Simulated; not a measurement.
**AlN (honeycomb monolayer): band edges against the vacuum level**

How far do hybrids and GW move each band edge of AlN (honeycomb monolayer) on an absolute scale?

Main program and level: unnamed code; density functionals and G0W0, plane waves, PAW, Coulomb interaction cut off across the vacuum.

## (1) Starting point

The cell holds 2 atoms: 1 Al and 1 N. Its edges and angles: a = 3.126 Å, b = 3.126 Å, c = 23.200 Å, α = 90.0°, β = 90.0°, γ = 120.0°. Vacuum lies along c.

As a file:

```cif
data_structure
_symmetry_space_group_name_H-M 'P 1'
_symmetry_Int_Tables_number 1
_cell_length_a 3.1265
_cell_length_b 3.1265
_cell_length_c 23.2000
_cell_angle_alpha 90.000
_cell_angle_beta 90.000
_cell_angle_gamma 120.000
_cell_volume 196.39
loop_
_atom_site_label
_atom_site_type_symbol
_atom_site_fract_x
_atom_site_fract_y
_atom_site_fract_z
_atom_site_occupancy
Al1 Al 0.33333 0.66667 0.50000 1
N2 N 0.66667 0.33333 0.50000 1
```

The structure was relaxed with PBE. The runs that relaxed it are not among those shown. The Coulomb interaction is cut off across the vacuum.

## (2) PBE, 9×9×1 mesh

Levels along a band path, at the cheap level, show where the edges lie and whether the meshes to come will hold them.

This step: DFT, PBE, plane waves, PAW; PAW set soft_1.

File input.yaml:

```yaml
crystal:
  lattice:
    - [3.1264613863, 0.0, 0.0]
    - [-1.5632306931, 2.7075949845, 0.0]
    - [0.0, 0.0, 23.2]
  atoms:
    - { symbol: Al, position: [0.3333333333, 0.6666666667, 0.5000000517] }
    - { symbol: "N", position: [0.6666666667, 0.3333333333, 0.4999999483] }
  periodic: [true, true, false]
kpoints:
  mp_grid: { grid: [9, 9, 1] }
  band_path:
    path:
      - [0, 0, 0]
      - [0.5, 0, 0]
      - [0.3333333333333, 0.3333333333333, 0]
      - [0, 0, 0]
    npoints: 10
hamiltonian:
  xc: pbe
  pseudopotentials: { kind: paw, paw: { folder: soft_1 } }
scf:
  occupations: { method: fermi_dirac, width: 0.02 }
  n_extra_bands: 4
output:
  eigenvalues: true
  write_density: true
  write_potential: true
  elf: true
  volumetric_format: npy
```

Run with:

```sh
dft run input.yaml --threads 4 --pin off --max-ram 17510MiB --backend cpu --events-out ev --progress --plain --runs-dir out
```

Numbers of over 12 decimals in the logs are rounded to 6 here.

Log:

```text
Warning: the atoms were moved onto the symmetric positions of the space group found under crystal.symmetry.tolerance 1.0e-5 (fractional; no operation is sought that the atoms, as they stand in a round, miss by more than twice it, and no atom is moved by as much as it), and the run uses the moved positions. Before a round's move an operation carried an atom to 2.40e-6 Å from where it should land, the largest such dist [...]
scf.n_extra_bands = 4 over 4 filled bands (N_el = 8.0): the run solves 8 bands
Engine: dft, aarch64-unknown-linux-gnu
Pseudopotentials: kind: paw
Pseudopotential: Al, paw, valence charge 3, recommended cutoff 420 eV (normal), soft_1/Al.paw
Pseudopotential: N, paw, valence charge 5, recommended cutoff 420 eV (normal), soft_1/N.paw
Functional definition: PBE
  parameter kappa = 0.804
  parameter beta = 0.066725
  exchange = pbe_x(kappa = kappa, mu = beta*pi^2/3)
  correlation = pbe_c(beta = beta)
Crystal: 2 atoms, lattice volume = 196.392 Å³
Basis set: ecut = 420 eV, 3809 PW (Γ)
Bands: 8, of which v1, the nominal top of the filled ones, is band 4 counted from 1 (3 counted from 0)
Symmetry: 12 space group operations
Space group: P-6m2 (ITA 187), of the structure as read, at distance tolerance 5.8e-5 Å
k-points: 12 of 81 (time reversal used)
Non-local potential: Al, projectors of the file, l = 0: 2, l = 1: 2, l = 2: 1
Non-local potential: N, projectors of the file, l = 0: 2, l = 1: 2, l = 2: 1
PAW form: soft (Blöchl's): semilocal exchange-correlation on the pseudo side does not see the compensation charge
PAW one-centre angular grid: Al, 110 points (default); XC on 64 Gauss nodes
PAW one-centre angular grid: N, 110 points (default); XC on 64 Gauss nodes
Initial density: superposition of atomic densities (neutral atoms: chi_scale 0, normalization atom)
Initial wavefunctions: pseudopotential atomic-orbital guess
Functional: x = pbe(κ = 0.804, μ = 0.219515), c = pbe(β = 0.066725)
SCF iter   1: F=—  HF=-927.118324 eV  |F-HF|=—  |Δ(HF+E_count)|=         —  Δρ=6.84e-2  dr2=1.28e1  ethr=3.10e-3  ⟨swp⟩=10.8  Hψ=1242  notcnv=0
preconditioner: auto → none  [insulator: Δε(μ)=6.060 eV  Ē_g=15.221 eV  σ=0.020 eV  W_gap=1.00  n_scr=10 (ndim 8)  ℏωp=7.5 eV  f_vac=0.744  D(μ)=0.00/eV (n_scr^D=0)  ε∞_Penn≈1.2]
SCF iter   2: F=—  HF=-924.210848 eV  |F-HF|=—  |Δ(HF+E_count)|=    2.91e0  Δρ=4.81e-2  dr2=3.52e0  ethr=3.10e-3  ⟨swp⟩=4.9  Hψ=443  notcnv=0
SCF iter   3: F=—  HF=-923.280641 eV  |F-HF|=—  |Δ(HF+E_count)|=   9.30e-1  Δρ=1.05e-2  dr2=1.63e-1  ethr=3.10e-3  ⟨swp⟩=3.6  Hψ=335  notcnv=0
SCF iter   4: F=—  HF=-923.250869 eV  |F-HF|=—  |Δ(HF+E_count)|=   2.98e-2  Δρ=3.08e-3  dr2=3.30e-2  ethr=2.04e-3  ⟨swp⟩=4.7  Hψ=304  notcnv=0
SCF iter   5: F=—  HF=-923.241698 eV  |F-HF|=—  |Δ(HF+E_count)|=   9.17e-3  Δρ=1.18e-3  dr2=4.88e-3  ethr=4.13e-4  ⟨swp⟩=3.4  Hψ=215  notcnv=0
SCF iter   6: F=—  HF=-923.240135 eV  |F-HF|=—  |Δ(HF+E_count)|=   1.56e-3  Δρ=1.52e-4  dr2=5.44e-5  ethr=6.10e-5  ⟨swp⟩=4.0  Hψ=222  notcnv=0
SCF iter   7: F=—  HF=-923.240104 eV  |F-HF|=—  |Δ(HF+E_count)|=   3.01e-5  Δρ=4.44e-5  dr2=7.10e-6  ethr=6.80e-7  ⟨swp⟩=2.5  Hψ=182  notcnv=0
SCF iter   8: F=-923.240102 eV  HF=-923.240102 eV  |F-HF|=3.98e-9  |Δ(HF+E_count)|=   1.97e-6  Δρ=3.94e-6  dr2=1.36e-8  ethr=1.25e-9  ⟨swp⟩=6.2  Hψ=877  notcnv=0
SCF 1 converged in 8 iterations: F = -923.240102 eV  dr2 = 1.36e-8
[...]
NSCF: frozen V_eff on 31 k-points
WARN: The output density's exchange-correlation potential varies sharply where the density is thin. Do not read a vacuum level from v_tot or v_xc, or from such a field of the output density. On a cell that repeats whose density bears no net charge and no dipole along the vacuum's axis use v_es (v_loc + v_h of the components); under efield.dipole_correction with no amplitude use v_es + v_field, which holds any externa [...]
SCF converged after 8 iterations
Free energy (F): -923.240102 eV
Harris-Foulkes:  -923.240102 eV  (|F-HF|=3.98e-9)
Internal energy: -923.240102 eV  (E = F + TS)
E sigma→0 (E₀):  -923.240102 eV
Fermi energy:    -3.858906 eV
--- Per-component energies (eV) ---
  E_band       = -80.289777
  E_kinetic    = 153.000333
  E_local      = -3797.040377  (includes V_loc(G=0)·N_el)
  E_nonlocal   = 45.117852
  E_hartree    = 1823.620327
  E_xc         = -97.289874
  E_vxc        = -104.497367  (∫ρ·V_xc dr)
  E_paw        = -597.888912  (= ΣΔE_a)
  E_vpaw       = -24.109474  (= ΣTr[D̂ρ^β])
  E_aug_tail   = 0.000868  (compensation charges beyond the density's cutoff)
  E_ewald      = 1547.239682
  E_smearing   = -0.000000  (= −TS)
  E_closure    = 0.000000  (closes the sum)
  Σ components = -923.240102   (vs F -923.240102, Δ=0.00e0)
--- Band table (eV; the first three rows and the last of 12) ---
  k-point 0: bands = ["-18.9887", "-7.5693", "-6.0321", "-6.0321", "-2.4131", "-0.4459 (-0.4517°)", "0.1763", "0.6965"]
  k-point 1: bands = ["-18.8580", "-7.4016", "-6.6742", "-6.1285", "-1.9774", "-0.2480 (-0.2524°)", "0.4627", "0.9128"]
  k-point 2: bands = ["-18.4993", "-7.9734", "-6.9275", "-6.3584", "-1.0666", "0.2435 (0.2424°)", "1.2497", "1.5189"]
  k-point 11: bands = ["-17.4203", "-9.1449", "-8.9152", "-5.3187", "0.7131", "2.7670", "2.9793", "3.8243"]
  ° read free of the cell's end (the report's vacuum.weakly_bound_levels)
```

Elapsed: 1.8 s, on 4 threads of Arm Neoverse V1, shared host; peak memory 0.4 GiB.

Numbers from this step:

```
filled bands                    : 4
gap                             : 2.906 eV
valence top at                  : K
conduction bottom at            : Γ
least direct gap                : 3.619 eV
cell height                     : 23.20 Å
thickness between outer atoms   : 1.78e-15 Å
ionisation potential (top face) : 5.319 eV
electron affinity (top face)    : 2.413 eV
```

The gap is indirect, with the least direct gap 0.71 eV higher.

Planar mean of the electrostatic potential energy against height above the sheet's middle:

```csv
height above the sheet's middle (Å),planar mean of the electrostatic potential energy (eV)
-6.96,0
-6.53,0
-6.24,0
-5.80,0
-5.51,0
-5.08,-3.0e-5
-4.64,-9.4e-5
-4.35,-2.1e-4
-3.92,-7.4e-4
-3.62,-0.00170
-3.19,-0.00591
-2.75,-0.0205
-2.46,-0.0468
-2.03,-0.160
-1.74,-0.360
-1.30,-1.22
-0.87,-4.20
-0.58,-8.74
-0.14,-13.8
0.14,-13.8
0.58,-8.74
0.87,-4.20
1.30,-1.22
1.74,-0.360
2.03,-0.160
2.46,-0.0468
2.75,-0.0205
3.19,-0.00591
3.62,-0.00170
3.92,-7.4e-4
4.35,-2.1e-4
4.64,-9.4e-5
5.08,-3.0e-5
5.51,0
5.80,0
6.24,0
6.53,0
6.96,0
```

## (3) r2SCAN, 9×9×1 mesh

r2SCAN sits between gradient functionals and hybrids in what it does to gaps, at little more than semilocal cost.

This step: DFT, r2SCAN, plane waves, PAW; PAW set soft_1.

input.yaml, the sections that differ from step 2:

```yaml
kpoints:
  mp_grid: { grid: [9, 9, 1] }
  band_path:
    path: [[0.0, 0.0, 0.0], [0.5, 0.0, 0.0], [0.3333333333, 0.3333333333, 0.0]]
    npoints: 1
hamiltonian:
  xc: r2scan
  pseudopotentials: { kind: paw, paw: { folder: soft_1 } }
scf:
  occupations: { method: fixed }
  n_extra_bands: 4
# crystal, output: as in step 2
```

Log:

```text
[...]
Crystal: 2 atoms, lattice volume = 196.392 Å³
Basis set: ecut = 500 eV, 4957 PW (Γ), exchange–correlation on 96×96×720 points (64 copies of the dense FFT grid, shifted against one another)
Bands: 8, of which v1, the nominal top of the filled ones, is band 4 counted from 1 (3 counted from 0)
Symmetry: 12 space group operations
[...]
k-points: 12 of 81 (time reversal used)
[...]
SCF iter   1: F=—  HF=-930.712467 eV  |F-HF|=—  |Δ(HF+E_count)|=         —  Δρ=6.54e-2  dr2=1.19e1  dr2_τ=9.57e-1  ethr=3.10e-3  ⟨swp⟩=6.5  Hψ=790  notcnv=0  defer=23
[...]
SCF iter   8: F=-927.299041 eV  HF=-927.299041 eV  |F-HF|=9.37e-10  |Δ(HF+E_count)|=   2.06e-8  Δρ=7.92e-7  dr2=2.07e-9  dr2_τ=3.17e-11  ethr=4.09e-10  ⟨swp⟩=2.8  Hψ=456  notcnv=0
SCF 1 converged in 8 iterations: F = -927.299041 eV  dr2 = 2.07e-9
[...]
NSCF: frozen V_eff on 3 k-points
[...]
SCF converged after 8 iterations
Free energy (F): -927.299041 eV
[...]
Internal energy: -927.299041 eV  (E = F + TS)
E sigma→0 (E₀):  -927.299041 eV
Fermi energy:    -5.543612 eV
[...]
--- Band table (eV; the first three rows and the last of 12) ---
[...]
° read free of the cell's end (the report's vacuum.weakly_bound_levels)
```

It took 3.7 s on 4 threads; peak memory 0.71 GiB; 13 s of CPU time.

Numbers from this step:

* gap: 3.404 eV
* valence top at: K
* conduction bottom at: Γ
* least direct gap: 4.120 eV
* cell height: 23.20 Å
* thickness between outer atoms: 1.78e-15 Å
* ionisation potential (top face): 5.544 eV
* electron affinity (top face): 2.140 eV

The gap stands +0.50 eV against PBE.

## (4) HSE06, 6×6×1 mesh

HSE06 mixes in a quarter of exact exchange at short range. Exchange couples all pairs of k points, which makes a full band path dear, so levels are read on the mesh and at chosen points.

This step: DFT, HSE06, plane waves, PAW; PAW set soft_1.

Changes to input.yaml since step 3:

```diff
@@ -10,3 +10,3 @@
 kpoints:
-  mp_grid: { grid: [9, 9, 1] }
+  mp_grid: { grid: [6, 6, 1] }
   band_path:
@@ -15,3 +15,3 @@
 hamiltonian:
-  xc: r2scan
+  xc: hse06
   pseudopotentials: { kind: paw, paw: { folder: soft_1 } }
@@ -20,7 +20,4 @@
   n_extra_bands: 4
+  convergence: { dr2_threshold: 1.0e-10 }
 output:
   eigenvalues: true
-  write_density: true
-  write_potential: true
-  elf: true
-  volumetric_format: npy
```

Log:

```text
[...]
davidson cushion auto → on  (no smearing: the cushion is to keep the highest requested band from converging to the state above it; pin scf.eigensolver.cushion to override)
Crystal: 2 atoms, lattice volume = 196.392 Å³
Basis set: ecut = 420 eV, 3809 PW (Γ)
Bands: 8, of which v1, the nominal top of the filled ones, is band 4 counted from 1 (3 counted from 0)
Symmetry: 12 space group operations
[...]
Free energy (F): -923.593853 eV
Frozen-core exchange: fock
[...]
Internal energy: -923.593853 eV  (E = F + TS)
E sigma→0 (E₀):  -923.593853 eV
Fermi energy:    -6.054410 eV
[...]
--- Band table (eV; the first three rows and the last of 7) ---
[...]
the weakly bound empty levels are not read free of the cell's end (exact_exchange)
```

Elapsed: 14 s, on 4 threads; peak memory 0.83 GiB; 52 s of CPU time.

Numbers from this step:

```
gap                             : 4.018 eV
valence top at                  : K
conduction bottom at            : Γ
least direct gap                : 4.827 eV
ionisation potential (top face) : 6.054 eV
electron affinity (top face)    : 2.037 eV
```

The gap stands +1.11 eV against PBE.

## (5) PBE0, 6×6×1 mesh

PBE0 keeps its quarter of exact exchange at all distances, which suits crystals with ε∞ near 4 best.

This step: DFT, PBE0, plane waves, PAW; PAW set soft_1.

Changes to input.yaml since step 4:

```diff
@@ -15,3 +15,3 @@
 hamiltonian:
-  xc: hse06
+  xc: pbe0
   pseudopotentials: { kind: paw, paw: { folder: soft_1 } }
@@ -20,4 +20,7 @@
   n_extra_bands: 4
-  convergence: { dr2_threshold: 1.0e-10 }
 output:
   eigenvalues: true
+  write_density: true
+  write_potential: true
+  elf: true
+  volumetric_format: npy
```

Log:

```text
[...]
Crystal: 2 atoms, lattice volume = 196.392 Å³
Basis set: ecut = 420 eV, 3809 PW (Γ)
Bands: 8, of which v1, the nominal top of the filled ones, is band 4 counted from 1 (3 counted from 0)
Symmetry: 12 space group operations
[...]
k-points: 7 of 36 (time reversal used)
[...]
SCF 3 converged in 2 iterations: F = -923.824792 eV  dr2 = 1.12e-8
[...]
Free energy (F): -923.824792 eV
Frozen-core exchange: fock
[...]
Internal energy: -923.824792 eV  (E = F + TS)
E sigma→0 (E₀):  -923.824792 eV
Fermi energy:    -6.447023 eV
[...]
--- Band table (eV; the first three rows and the last of 7) ---
[...]
the weakly bound empty levels are not read free of the cell's end (exact_exchange)
```

Elapsed: 15 s, on 4 threads; peak memory 0.81 GiB; 54 s of CPU time.

Numbers from this step:

```yaml
gap: 4.744 eV
valence_top_at: K
conduction_bottom_at: Γ
least_direct_gap: 5.552 eV
ionisation_potential_top_face: 6.447 eV
electron_affinity_top_face: 1.703 eV
```

The gap stands +1.84 eV against PBE.

## (6) G0W0@PBE, 66 bands, 6×6×1 mesh

G0W0 replaces the xc potential by the self-energy, built once from these orbitals. Only a window of levels is corrected, while the sums run over the empty bands that the input names. This step takes PAW set soft_1 files.

This step: G0W0 on PBE, plane waves, PAW; PAW set soft_1.

File input.yaml:

```yaml
crystal:
  lattice:
    - [3.1264613863, 0.0, 0.0]
    - [-1.5632306931, 2.7075949845, 0.0]
    - [0.0, 0.0, 23.2]
  atoms:
    - { symbol: Al, position: [0.3333333333, 0.6666666667, 0.5000000517] }
    - { symbol: "N", position: [0.6666666667, 0.3333333333, 0.4999999483] }
  periodic: [true, true, false]
kpoints:
  mp_grid: { grid: [6, 6, 1] }
hamiltonian:
  xc: pbe
  pseudopotentials: { kind: paw, paw: { folder: soft_1 } }
scf:
  occupations: { method: fixed }
gw:
  n_empty_bands: 62
  ecut_chi: 27.0
  qp_bands: [v2, c2]
  qp_kpoints: band_edges
  screening: { model: contour_deformation }
```

Log:

```text
[...]
Crystal: 2 atoms, lattice volume = 196.392 Å³
Basis set: ecut = 420 eV, 3809 PW (Γ)
Bands: 8, of which v1, the nominal top of the filled ones, is band 4 counted from 1 (3 counted from 0)
Symmetry: 12 space group operations
[...]
k-points: 7 of 36 (time reversal used)
[...]
1     6     -0.0202    -2.2545    -1.2343    -4.2989  0.8916     0.7982     0.7899  root
[...]
6     3     -8.9131   -20.3370     3.9992   -15.0780  0.7403   -10.2259   -10.1729  root
     6     4     -5.3167   -19.5489     2.9264   -15.6268  0.7827    -6.3308    -6.3123  root
     6     5      0.7142    -3.9205    -2.9957    -8.3349  0.8219     2.1718     2.1329  root
     6     6      2.7684    -5.2378    -3.4132   -10.2377  0.7774     4.4497     4.3552  root
[key lines of the parts left out:]
SCF converged after 8 iterations
Free energy (F): -923.239321 eV
Fermi energy:    -5.316670 eV
```

The job ended after 5.3 s (4 threads; peak memory 0.49 GiB; 19 s of CPU time).

This step gave:

| Quantity | Value |
| --- | --- |
| bands summed | 66 |
| plane waves in the screening matrix | 73 |
| G0W0 gap on the mesh | 4.962 eV |
| k of the valence top | 0.3333, 0.3333, 0 |
| k of the conduction bottom | 0, 0, 0 |
| starting gap on the mesh | 2.905 eV |
| least direct G0W0 gap on the computed points | 5.632 eV |

The gap on the mesh goes from 2.90 eV to 4.96 eV, a correction of +2.06 eV. Between the two edge states, bare exchange in place of the xc potential would open the gap by 7.20 eV, and correlation takes back 5.14 eV.

(Part 1 of 2 ends here.)

[Paths, hosts, dates, memory and timing lines, banners, echoed tables and standing remarks are left out of the program output.]

[Logs are printed without paths, hosts, clocks, repeated set-up lines and the standing remarks that a program may print on its own settings, such as how far it seeks lower states.]

[Runs of the session that timed out or met a known fault of the program may be left out.]

[Cells called generated may have been cut or substituted from an entry of the Crystallography Open Database or the Materials Project.]

[Hosts, paths, dates, database ids (printed as entryN), source tags and the programs' standing remarks are cut or masked in the printed files.]
